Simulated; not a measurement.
Entries from a set of simulations; values are calculated unless marked as measured.

```
! title: 1T-VF2 bilayer (AA) in a perpendicular field
! method: plane-wave DFT, PBE+U-D3(BJ), built-in PAW (and 1 further level or step)
! program: unnamed code
! settings of one run: cutoff 420 eV, 18×18×1 k-mesh, smearing width 0.05 eV, collinear spin, 2 layers, stack 1T-VF2 bilayer (AA), PAW set soft 2, Hubbard terms V d U_eff 3 eV, starting moments 0.02 2.29 0.02 -0.02 -2.29 -0.02 μB
! cost: 9 runs, 6.1 min in all on 4 threads of Intel Xeon Platinum 8559C (Emerald Rapids), shared host (the runs of this entry)
! notes: The run is spin-polarised, with a total moment of 0.00 μB a cell (absolute 6.03). The program’s warnings: stability check not made and xc potential rough in thin density. Semilocal functionals give gaps that are too small, and excitons are not included.
! gap without field: 2.99 eV
! ionisation energy, upper face: 5.55 eV
! electron affinity, upper face: 2.57 eV
! equivalent conductor thickness, atoms held: 4.79 Å
CELL_PARAMETERS angstrom
3.29549 0.00000 0.00000
-1.64775 2.85398 0.00000
0.00000 0.00000 24.11193
ATOMIC_POSITIONS crystal
F 0.66667 0.33333 0.37326
V 0.00000 0.00000 0.41274
F 0.33333 0.66667 0.45175
F 0.66667 0.33333 0.54825
V 0.00000 0.00000 0.58726
F 0.33333 0.66667 0.62674
```

[Logs are printed without paths, hosts, clocks, repeated set-up lines and the standing remarks that a program may print on its own settings, such as how far it seeks lower states.]

[Hosts, paths, dates, database ids (printed as entryN), source tags and the programs' standing remarks are cut or masked in the printed files.]

[Maps of the electrostatic potential energy from the program leave out the sawtooth potential of an applied field or a dipole correction, so their vacuum need not be flat; planar profiles and work functions include it.]
